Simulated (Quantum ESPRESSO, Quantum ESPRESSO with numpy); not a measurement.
## BaCaS2 (invented, CuAu-ordered zincblende type): |S| of electrons against n = N_ionised, fitted and tested on a withheld row

System: BaCaS2 (invented, CuAu-ordered zincblende type), 1 Ca, 1 Ba and 2 S in the cell, space group P-4m2. Cell as run: a = 4.746, b = 4.746, c = 6.548 Å, angles 90.0, 90.0, 90.0°, 4 atoms. From the study “BaCaS2 (invented, CuAu-ordered zincblende type): polar coupling, polarons and model mobilities”.

Method: DFT PBE, scalar-relativistic, plane waves, SG15 norm-conserving pseudopotentials (Quantum ESPRESSO 7.5). Settings shared by all rows: cutoff 60 Ry, fixed occupations. The continuum model cannot tell whether a carrier traps itself on a few atoms, as holes do in many halides and oxides. Two models stand side by side: the polaron model dresses the carrier and counts polar modes alone, while the relaxation-time model keeps the bare mass and adds acoustic and impurity scattering, so their mobilities need not agree. Hellwarth's formula also reads low where kT is well under the phonon energy, by about 3kT/2ħω. These are closed-form models on parabolic, isotropic bands, good for trends.

Parabolic valleys; elastic rates added, polar scattering with in-scattering (Rode's ladder).

Computed values, one withheld:

```tsv
n = N_ionised (cm⁻³)	|S| of electrons (μV/K)
1.000e15	934
1.000e16	737
1.000e17	?
1.000e18	363
1.000e19	189
1.000e20	63
```

**Question.** What |S| of electrons should the row at n = N_ionised = 1.000e17 cm⁻³ hold? Fit a suitable law to the other rows.

**Law.** For a non-degenerate semiconductor the Seebeck coefficient moves by (k/e) ln 10 = 198 μV/K for each decade of carriers, a straight line in log10 n. Only rows with |S| over 200 μV/K (a picked bound, near the onset of degeneracy) and past any maximum of |S| are used. In symbols, S = c0 + c1 log10 n, with |S| of electrons in μV/K.

**Fit.** Least squares on 3 rows: the means are 16.3333 for log10 n and 678 for the value; the sums about the means are Sxx = 4.66667 and Sxy = -886. So c1 = Sxy/Sxx = -189.86 and c0 = 678 − c1 × 16.3333 = 3779.

```tsv
n = N_ionised (cm⁻³)	log10 n	computed	fit	computed − fit
1.000e15	15	934	931.1	2.9
1.000e16	16	737	741.2	-4.2
1.000e18	18	363	361.5	1.5
```

The slope is -190 μV/K a decade, 96 % of the non-degenerate 198.

**Prediction.** At n = N_ionised = 1.000e17 cm⁻³, log10 n = 17, so the law predicts 551.4 μV/K. The computed value is 545 μV/K, 6.4 below the prediction (1.2 % of it). The row lies between fitted rows, so this is an interpolation.

Measured cost of this study's runs, whether or not they are used above (PBE, BaCaS2, 4 atoms, cutoff 60 Ry), on shared hosts:

| program | run | k-mesh | dense mesh | hardware | runs | wall time |
| --- | --- | --- | --- | --- | --- | --- |
| Quantum ESPRESSO's pw.x | SCF | 4×4×4 | – | 4 MPI ranks of Intel Xeon Platinum 8375C at 2.90GHz (Ice Lake) | 1 | 13 s |
| Quantum ESPRESSO's pw.x | cell relaxation | 6×6×4 | – | 4 MPI ranks of Intel Xeon Platinum 8375C at 2.90GHz (Ice Lake) | 1 | 6.5 min |
| Quantum ESPRESSO's pw.x | SCF | 6×6×4 | – | 4 MPI ranks of Intel Xeon Platinum 8375C at 2.90GHz (Ice Lake) | 1 | 29 s |
| Quantum ESPRESSO's pw.x | states at fixed density | 12×12×10 | 12×12×10 | 4 MPI ranks of Intel Xeon Platinum 8375C at 2.90GHz (Ice Lake) | 1 | 2.6 min |
| Quantum ESPRESSO's pw.x | bands at fixed density | – | – | 4 MPI ranks of Intel Xeon Platinum 8375C at 2.90GHz (Ice Lake) | 10 | 4.2 s to 4.5 min each |
| Quantum ESPRESSO's pw.x | relaxation of atoms | 4×4×4 | – | 4 MPI ranks of Intel Xeon Platinum 8375C at 2.90GHz (Ice Lake) | 6 | 54 to 99 s each |
| Quantum ESPRESSO's ph.x | phonons by linear response | 6×6×4 | – | 4 MPI ranks of Intel Xeon Platinum 8375C at 2.90GHz (Ice Lake) | 1 | 13 min |
| Quantum ESPRESSO's dynmat.x | zone-centre modes, IR and Raman | 6×6×4 | – | 1 thread of Intel Xeon Platinum 8375C at 2.90GHz (Ice Lake) | 3 | 0.56 to 0.59 s each |

Each time is that of one step. Some steps read the files of earlier runs, which need not all be listed here.

[Launcher and loader lines and one remark on files are left out of these logs.]

[Logs are printed without paths, hosts, clocks, repeated set-up lines and the standing remarks that a program may print on its own settings, such as how far it seeks lower states.]

[Hosts, paths, dates, database ids (printed as entryN), source tags and the programs' standing remarks are cut or masked in the printed files.]
